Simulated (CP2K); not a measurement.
# Near-edge X-ray absorption of protonated formaldehyde by TDDFT

Aim: the absorption lines of gas-phase protonated formaldehyde (C K and O K edges), atom by atom, and how they depend on functional, basis and the core-level correction.

Main program and level: CP2K 2026.2; linear-response TDDFT with core-valence separation, all-electron GAPW.

### 1. The structure

Bond lengths: C1–O2 1.293 Å, C1–H3 1.104 Å, C1–H4 1.104 Å, O2–H5 0.988 Å. Angles: C1–O2–H5 112.3°, O2–C1–H3 122.0°, O2–C1–H4 123.0°, H3–C1–H4 115.0°.

### 2. Geometry

The start structure is a rough guess, built from the bonding pattern.

run.inp reads:

```
&GLOBAL
  PROJECT mol
  RUN_TYPE GEO_OPT
  PRINT_LEVEL LOW
  PREFERRED_DIAG_LIBRARY SCALAPACK
&END GLOBAL
&MOTION
  &GEO_OPT
    OPTIMIZER BFGS
    MAX_ITER 60
    MAX_FORCE 6.0E-4
    MAX_DR 6.0E-3
    RMS_DR 3.0E-3
  &END GEO_OPT
&END MOTION
&FORCE_EVAL
  &DFT
    BASIS_SET_FILE_NAME BASIS_MOLOPT_UZH
    POTENTIAL_FILE_NAME POTENTIAL_UZH
    CHARGE 1
    &MGRID
      CUTOFF 320
      REL_CUTOFF 40
    &END MGRID
    &POISSON
      PERIODIC NONE
      PSOLVER WAVELET
    &END POISSON
    &SCF
      EPS_SCF 1.0E-6
      MAX_SCF 60
    &END SCF
    &XC
      &XC_FUNCTIONAL PBE
      &END XC_FUNCTIONAL
    &END XC
  &END DFT
  &SUBSYS
    &CELL
      ABC 10 10 10
      PERIODIC NONE
    &END CELL
    &TOPOLOGY
      &CENTER_COORDINATES
      &END CENTER_COORDINATES
    &END TOPOLOGY
    &COORD
      C    -0.396100   -0.041800    0.005200
      O     0.811300   -0.503900    0.011900
      H    -1.277000   -0.705800    0.038800
      H    -0.627100    1.036800   -0.034000
      H     1.488900    0.214700   -0.021900
    &END COORD
    &KIND C
      BASIS_SET TZV2P-MOLOPT-PBE-GTH-q4
      POTENTIAL GTH-PBE-q4
    &END KIND
    &KIND O
      BASIS_SET TZV2P-MOLOPT-PBE-GTH-q6
      POTENTIAL GTH-PBE-q6
    &END KIND
    &KIND H
      BASIS_SET TZV2P-MOLOPT-PBE-GTH-q1
      POTENTIAL GTH-PBE-q1
    &END KIND
  &END SUBSYS
&END FORCE_EVAL
```

Launch:

```bash
$ OMP_NUM_THREADS=2 cp2k.psmp -i run.inp -o run.out
```

Numbers of over 12 decimals in the logs are rounded to 6 here.

The log of the run:

```text
 [... set-up and first SCF ...]
    14 DIIS/Diag.  0.37E-06    0.5     0.00000040       -23.1448006919 -2.42E-13
  *** SCF run converged in    14 steps ***
  Electronic density on regular grids:        -12.0000000045       -0.0000000045
  Core density on regular grids:               12.9999999993       -0.0000000007
  Total charge density on r-space grids:        0.9999999948
  Total charge density g-space grids:           0.9999999948
  Overlap energy of the core charge distribution:               5.03428e-07
[...]
Total charge density on r-space grids:        1.0000001218
  Total charge density g-space grids:           1.0000001218
  Overlap energy of the core charge distribution:               6.37584e-07
  Self energy of the core charge distribution:                -59.092294
  Core Hamiltonian energy:                                     17.121259
  Hartree energy:                                              24.793664
  Exchange-correlation energy:                                 -5.971239
  Total energy:                                               -23.148608
 ENERGY| Total FORCE_EVAL ( QS ) energy [hartree]            -23.148608
```

Wall time 50 s (2 threads of Arm Neoverse V1, shared host); peak memory 0.62 GiB.

The optimisation converged. Bond lengths (Å): C1–O2 1.261, C–H 1.097 to 1.099, O–H 0.994.

### 3. C K edge, PBEh(45%), aug-cc-pVTZ

One atom of each bonding pattern is excited: C1 (bonded to O and 2 H).

run.inp reads:

```
&GLOBAL
  PROJECT mol
  RUN_TYPE ENERGY
  PRINT_LEVEL LOW
  PREFERRED_DIAG_LIBRARY SCALAPACK
&END GLOBAL
&FORCE_EVAL
  &DFT
    BASIS_SET_FILE_NAME EMSL_BASIS_SETS
    POTENTIAL_FILE_NAME POTENTIAL
    AUTO_BASIS RI_XAS MEDIUM
    CHARGE 1
    &MGRID
      CUTOFF 300
      REL_CUTOFF 50
      NGRIDS 5
    &END MGRID
    &QS
      METHOD GAPW
    &END QS
    &POISSON
      PERIODIC NONE
      PSOLVER WAVELET
    &END POISSON
    &SCF
      SCF_GUESS ATOMIC
      EPS_SCF 1.0E-07
      MAX_SCF 60
    &END SCF
    &XC
      &XC_FUNCTIONAL
        &HYB_GGA_XC_PBEH
          _BETA 0.45
        &END HYB_GGA_XC_PBEH
      &END XC_FUNCTIONAL
      &HF
        FRACTION 0.45
        &MEMORY
          MAX_MEMORY 3600
        &END MEMORY
      &END HF
    &END XC
    &XAS_TDP
      &DONOR_STATES
        DEFINE_EXCITED BY_INDEX
        ATOM_LIST 1
        STATE_TYPES 1s
        N_SEARCH 2
        LOCALIZE
      &END DONOR_STATES
      TAMM_DANCOFF T
      N_EXCITED 30
      GRID C 150 200
      &KERNEL
        RI_REGION 3
        &XC_FUNCTIONAL
          &HYB_GGA_XC_PBEH
            _BETA 0.45
          &END HYB_GGA_XC_PBEH
        &END XC_FUNCTIONAL
        &EXACT_EXCHANGE
          FRACTION 0.45
        &END EXACT_EXCHANGE
      &END KERNEL
    &END XAS_TDP
    &LOCALIZE
    &END LOCALIZE
  &END DFT
  &SUBSYS
    &CELL
      ABC 11 11 11
      PERIODIC NONE
    &END CELL
    &TOPOLOGY
      &CENTER_COORDINATES
      &END CENTER_COORDINATES
    &END TOPOLOGY
    &COORD
      C    -0.415287   -0.015207    0.005072
      O     0.755134   -0.484423    0.006067
      H    -1.220687   -0.759820    0.041498
      H    -0.602227    1.067667   -0.028927
      H     1.483067    0.191783   -0.023710
    &END COORD
    &KIND C
      BASIS_SET aug-cc-pVTZ
      POTENTIAL ALL
    &END KIND
    &KIND O
      BASIS_SET aug-cc-pVTZ
      POTENTIAL ALL
    &END KIND
    &KIND H
      BASIS_SET aug-cc-pVTZ
      POTENTIAL ALL
    &END KIND
  &END SUBSYS
&END FORCE_EVAL
```

The log of the run:

```text
[banner, memory and clock lines left out]
 [... set-up lines ...]
 [... banner ...]
 TOTAL NUMBERS AND MAXIMUM NUMBERS
  Total number of            - Atomic kinds:                                   3
                             - Atoms:                                          5
                             - Shell sets:                                    53
                             - Shells:                                        55
                             - Primitive Cartesian functions:                 77
                             - Cartesian basis functions:                    185
                             - Spherical basis functions:                    161
  Maximum angular momentum of the orbital basis functions:                     3
 SCF PARAMETERS         Density guess:                                    ATOMIC
                        max_scf:                                              60
                        max_scf_history:                                       0
                        max_diis:                                              4
                        eps_scf:                                        1.00E-07
                        eps_scf_history:                                0.00E+00
                        eps_diis:                                       1.00E-01
                        eps_eigval:                                     1.00E-05
                        level_shift [a.u.]:                             0.000000
                        Mixing method:                           DIRECT_P_MIXING
                        No outer SCF
 Extrapolation method: initial_guess
 Number of electrons:                                                         16
 Number of occupied orbitals:                                                  8
 Number of molecular orbitals:                                                 8
 Number of orbital functions:                                                161
 Number of independent orbital functions:                                    161
 SCF WAVEFUNCTION OPTIMIZATION
  Step     Update method      Time    Convergence         Total energy    Change
     1 P_Mix/Diag. 0.40E+00    9.2     0.27479269      -110.8223959376 -1.11E+02
     2 P_Mix/Diag. 0.40E+00    1.7     0.15387674      -112.3419653366 -1.52E+00
     3 P_Mix/Diag. 0.40E+00    1.6     0.09586556      -113.2673138511 -9.25E-01
     4 DIIS/Diag.  0.22E-01    1.6     0.06092421      -113.8340789760 -5.67E-01
     5 DIIS/Diag.  0.13E-01    1.6     0.00436351      -114.7041522172 -8.70E-01
     6 DIIS/Diag.  0.17E-01    1.6     0.01645736      -114.7039595794  1.93E-04
     7 DIIS/Diag.  0.64E-02    1.6     0.00147530      -114.7043352776 -3.76E-04
     8 DIIS/Diag.  0.68E-03    1.6     0.00025458      -114.7043526028 -1.73E-05
     9 DIIS/Diag.  0.19E-03    1.6     0.00003863      -114.7043529137 -3.11E-07
    10 DIIS/Diag.  0.13E-03    1.6     0.00001631      -114.7043529189 -5.13E-09
    11 DIIS/Diag.  0.11E-04    1.6     0.00000353      -114.7043529224 -3.54E-09
    12 DIIS/Diag.  0.23E-05    1.6     0.00000059      -114.7043529225 -1.17E-10
    13 DIIS/Diag.  0.11E-05    1.6     0.00000028      -114.7043529225 -4.35E-12
    14 DIIS/Diag.  0.31E-06    1.6     0.00000007      -114.7043529225 -9.95E-14
  *** SCF run converged in    14 steps ***
  Electronic density on regular grids:        -12.1624619159        3.8375380841
  Core density on regular grids:               17.0000000000       -0.0000000000
  Hard and soft densities (Lebedev):         -100.9294433746      -97.0919057560
  Total Rho_soft + Rho1_hard - Rho1_soft      -15.9999995345
  Total charge density (r-space):               1.0000004655
  Total Rho_soft + Rho0_soft (g-space):         1.0000003769
  Overlap energy of the core charge distribution:               1.938e-06
  Self energy of the core charge distribution:               -106.254289
  Core Hamiltonian energy:                                    -12.689248
  Hartree energy:                                              34.232056
  Exchange-correlation energy:                                 -3.535470
  Hartree-Fock Exchange energy:                                -6.366886
  GAPW| Exc from hard and soft atomic rho1:                    -4.749937
  GAPW| local Eh = 1 center integrals:                        -15.340581
  Total energy:                                              -114.704353
  !===========================================================================!
  !                              XAS TDP                                      !
  !    Starting TDDFPT driven X-rays absorption spectroscopy calculations     !
  !===========================================================================!
  # Create and initialize the XAS_TDP environment
 LOCALIZE| The spread relative to a set of orbitals is computed
 LOCALIZE| Orbitals to be localized: Those with index between          1 and        2
 LOCALIZE| Spread defined by the Berry phase operator
 LOCALIZE| Optimal unitary transformation generated by Jacobi algorithm
  XAS_TDP| Reference calculation: Restricted Closed-Shell Kohn-Sham
  XAS_TDP| Tamm-Dancoff Approximation (TDA): On
  XAS_TDP| Transition Dipole Representation: VELOCITY
  XAS_TDP| EPS_PGF_XAS: 1.0E-05 (= EPS_PGF_ORB)
  XAS_TDP| EPS_FILTER: 1.0E-10
  XAS_TDP| Radial Grid(s) Info: Kind,  na,  nr
                                   C, 150, 200
  XAS_TDP| RI Region's Radius:  3.00 Ang
  XAS_TDP| XC Kernel Functional(s) used for the kernel:
 [... set-up lines ...]
  XAS_TDP| Exact Exchange Kernel: Yes
  EXACT_EXCHANGE| Scale: 0.450
  EXACT_EXCHANGE| Potential : Coulomb
  EXACT_EXCHANGE| EPS_SCREENING: 1.0E-08
  XAS_TDP| Overlap matrix occupation:  1.00
  # Localizing core orbitals for better identification
    Spread Functional     sum_in -w_i ln(|z_in|^2)    sum_in w_i(1-|z_in|^2)
                          sum_in w_i(1-|z_in|^2)/n
    Initial Spread (Berry) :                 0.1520468900        0.1518556526
                                             0.0759278263
    Localization by iterative Jacobi rotation
    Localization  for spin   1 converged in      1 iterations
    Spread Functional     sum_in -w_i ln(|z_in|^2)    sum_in w_i(1-|z_in|^2)
                          sum_in w_i(1-|z_in|^2)/n
    Total Spread (Berry) :                   0.1520468566        0.1518556194
                                             0.0759278097
  # Diagonalize localized MOs wrt the KS matrix in the subspace of each excited
    atom for better donor state identification.
  # Assign the relevant subset of the    2  lowest energy MOs to excited atoms
                    Associated    Associated        Distance to   MO spread (Ang^2)
  Spin  MO index    atom index     atom kind    MO center (Ang)   -w_i ln(|z_ij|^2)
     1         2             1             C          1.760E-04           2.758E-02
  # Integrating the xc kernel on the atomic grids ...
      Excited atom, natoms in RI_REGION:
                 1                    5
  # Computing the RI 3-center Coulomb integrals ...
  # Computing the RI 3-center Exchange integrals for batch    1(/   1) of 1 atoms of kind: C
  # Start of calculations for donor state of type 1s for atom   1 of kind C
    The following localized MO(s) have been associated with the donor state(s)
    based on the overlap with the components of a minimal STO basis:
                                             Spin   MO index     overlap(sum)
                                                1          2          1.00699
    The next best overlap for spin 1 is 0.00000 for MO with index    1
    Mulliken population analysis retricted to the associated MO(s) yields:
                                                  Spin  MO index     charge
                                                     1         2      1.008
    Calculations done:
    First singlet XAS excitation energy (eV):                280.422211
  !===========================================================================!
  !     End of TDDFPT driven X-rays absorption spectroscopy calculations      !
  !===========================================================================!
 ENERGY| Total FORCE_EVAL ( QS ) energy [hartree]           -114.704353
```

Run time: 36 s. Hardware: 2 threads; peak memory 1.6 GiB; 63 s of CPU time.

161 basis functions. The leading line of an atom is its first one with 35 % of the strongest within 2.5 eV of its lowest line over the strength cut. The first lines with a strength over 0.0015, states within 0.01 eV together:

| atom | energy (eV) | states | strength, one atom |
| --- | --- | --- | --- |
| C1 (bonded to O and 2 H) | 280.42 | 1 | 0.0880 |
|  | 288.56 | 1 | 0.0206 |
|  | 289.95 | 1 | 0.0090 |
|  | 290.14 | 1 | 0.0372 |
|  | 292.00 | 1 | 0.0041 |
|  | 292.11 | 1 | 0.0106 |
|  | 292.49 | 1 | 0.0100 |

On this uncorrected scale the thresholds (GW2X ionisation energy less its shift, from the run below) lie at C1 297.6 eV; lines above them are discretised continuum.

Broadened with Gaussians of full width 0.5 eV, alike atoms added (oscillator strength per eV; rows of zeros left out):

```csv
E (eV),sum
279.75,0.001
280.00,0.023
280.25,0.119
280.50,0.154
280.75,0.051
281.00,0.004
288.00,0.001
288.25,0.013
288.50,0.037
288.75,0.026
289.00,0.005
289.50,0.003
289.75,0.023
290.00,0.072
290.25,0.068
290.50,0.018
290.75,0.001
291.50,0.001
291.75,0.009
292.00,0.026
292.25,0.030
292.50,0.023
292.75,0.009
293.00,0.001
293.25,0.003
293.50,0.011
293.75,0.025
294.00,0.047
294.25,0.038
```

### 4. GW2X correction, C K edge

Changed: GW2X switched on. The orbitals of the earlier run with this functional and basis are copied in, so most of the SCF is skipped.

run.inp: that of step 3 with these lines changed.

```diff
@@ -25,3 +25,3 @@
     &SCF
-      SCF_GUESS ATOMIC
+      SCF_GUESS RESTART
       EPS_SCF 1.0E-07
@@ -64,2 +64,4 @@
       &END KERNEL
+      &GW2X
+      &END GW2X
     &END XAS_TDP
```

The log of the run:

```text
 [... SCF ...]
 Total energy:                                              -114.704353
 [...]
  # Start of calculations for donor state of type 1s for atom   1 of kind C
    The following localized MO(s) have been associated with the donor state(s)
    based on the overlap with the components of a minimal STO basis:
                                             Spin   MO index     overlap(sum)
                                                1          2          1.00699
    The next best overlap for spin 1 is 0.00000 for MO with index    1
    Mulliken population analysis retricted to the associated MO(s) yields:
                                                  Spin  MO index     charge
                                                     1         2      1.008
    - GW2X correction for donor MO with spin  1 and MO index    2:
                             iteration                convergence (eV)
                                     1                       11.287028
                                     2                        1.022448
                                     3                        0.004199
      Final GW2X shift for this donor MO (eV):   6.778435
    Calculations done:
    First singlet XAS excitation energy (eV):                287.200642
    Ionization potentials for XPS (GW2X):                    304.370350
  !===========================================================================!
  !     End of TDDFPT driven X-rays absorption spectroscopy calculations      !
  !===========================================================================!
 ENERGY| Total FORCE_EVAL ( QS ) energy [hartree]           -114.200695
```

Elapsed: 17 s, on 2 threads; peak memory 1.7 GiB; 28 s of CPU time.

The closing ENERGY line (-114.201 Ha) differs from the SCF total energy (-114.704 Ha); it is printed after the GW2X step and isn't used here.

Against PBEh(45%) in aug-cc-pVTZ, the leading line moves by +6.78 eV, to 287.20 eV.

```
atom  GW2X shift (eV)  core ionisation energy (eV)  leading line (eV)  term value (eV)
  C1             6.78                       304.37             287.20            17.17
```

### 5. O K edge, PBEh(45%), aug-cc-pVTZ

One atom of each bonding pattern is excited: O2 (bonded to C and H).

run.inp: that of step 4 with these lines changed.

```diff
@@ -45,3 +45,3 @@
         DEFINE_EXCITED BY_INDEX
-        ATOM_LIST 1
+        ATOM_LIST 2
         STATE_TYPES 1s
@@ -52,3 +52,3 @@
       N_EXCITED 30
-      GRID C 150 200
+      GRID O 150 200
       &KERNEL
@@ -64,4 +64,2 @@
       &END KERNEL
-      &GW2X
-      &END GW2X
     &END XAS_TDP
```

The log of the run:

```text
 [... SCF ...]
 Total energy:                                              -114.704353
 [...]
  # Start of calculations for donor state of type 1s for atom   2 of kind O
    The following localized MO(s) have been associated with the donor state(s)
    based on the overlap with the components of a minimal STO basis:
                                             Spin   MO index     overlap(sum)
                                                1          1          0.99902
    The next best overlap for spin 1 is 0.00000 for MO with index    1
    Mulliken population analysis retricted to the associated MO(s) yields:
                                                  Spin  MO index     charge
                                                     1         1      0.999
    Calculations done:
    First singlet XAS excitation energy (eV):                528.166304
  !===========================================================================!
  !     End of TDDFPT driven X-rays absorption spectroscopy calculations      !
  !===========================================================================!
 ENERGY| Total FORCE_EVAL ( QS ) energy [hartree]           -114.704353
```

Run time: 16 s. Hardware: 2 threads; peak memory 1.6 GiB; 26 s of CPU time.

161 basis functions. The leading line of an atom is its first one with 35 % of the strongest within 2.5 eV of its lowest line over the strength cut. The first lines with a strength over 0.0015, states within 0.01 eV together:

```
                  atom  energy (eV)  states  strength, one atom
O2 (bonded to C and H)       528.17       1              0.0364
                             533.45       1              0.0236
                             536.67       1              0.0240
                             537.16       1              0.0044
                             538.26       1              0.0039
                             538.35       1              0.0127
                             538.66       1              0.0052
```

On this uncorrected scale the thresholds (GW2X ionisation energy less its shift, from the run below) lie at O2 543.6 eV; lines above them are discretised continuum.

Broadened with Gaussians of full width 0.5 eV, alike atoms added (oscillator strength per eV; rows of zeros left out):

```
E (eV)    sum
527.50  0.001
527.75  0.010
528.00  0.050
528.25  0.063
528.50  0.020
528.75  0.002
533.00  0.005
533.25  0.029
533.50  0.043
533.75  0.016
534.00  0.002
536.25  0.006
536.50  0.032
536.75  0.043
537.00  0.020
537.25  0.009
537.50  0.002
537.75  0.001
538.00  0.010
538.25  0.030
538.50  0.030
538.75  0.014
539.00  0.008
539.25  0.014
539.50  0.010
539.75  0.003
540.00  0.008
540.25  0.020
540.50  0.021
540.75  0.008
541.00  0.002
541.25  0.004
541.50  0.004
541.75  0.002
542.00  0.001
```

[end of part 1 of 2]

[Banner, clock and machine lines of the logs are left out without a mark of their own.]

[Logs are printed without paths, hosts, clocks, repeated set-up lines and the standing remarks that a program may print on its own settings, such as how far it seeks lower states.]

[Hosts, paths, dates, database ids (printed as entryN), source tags and the programs' standing remarks are cut or masked in the printed files.]
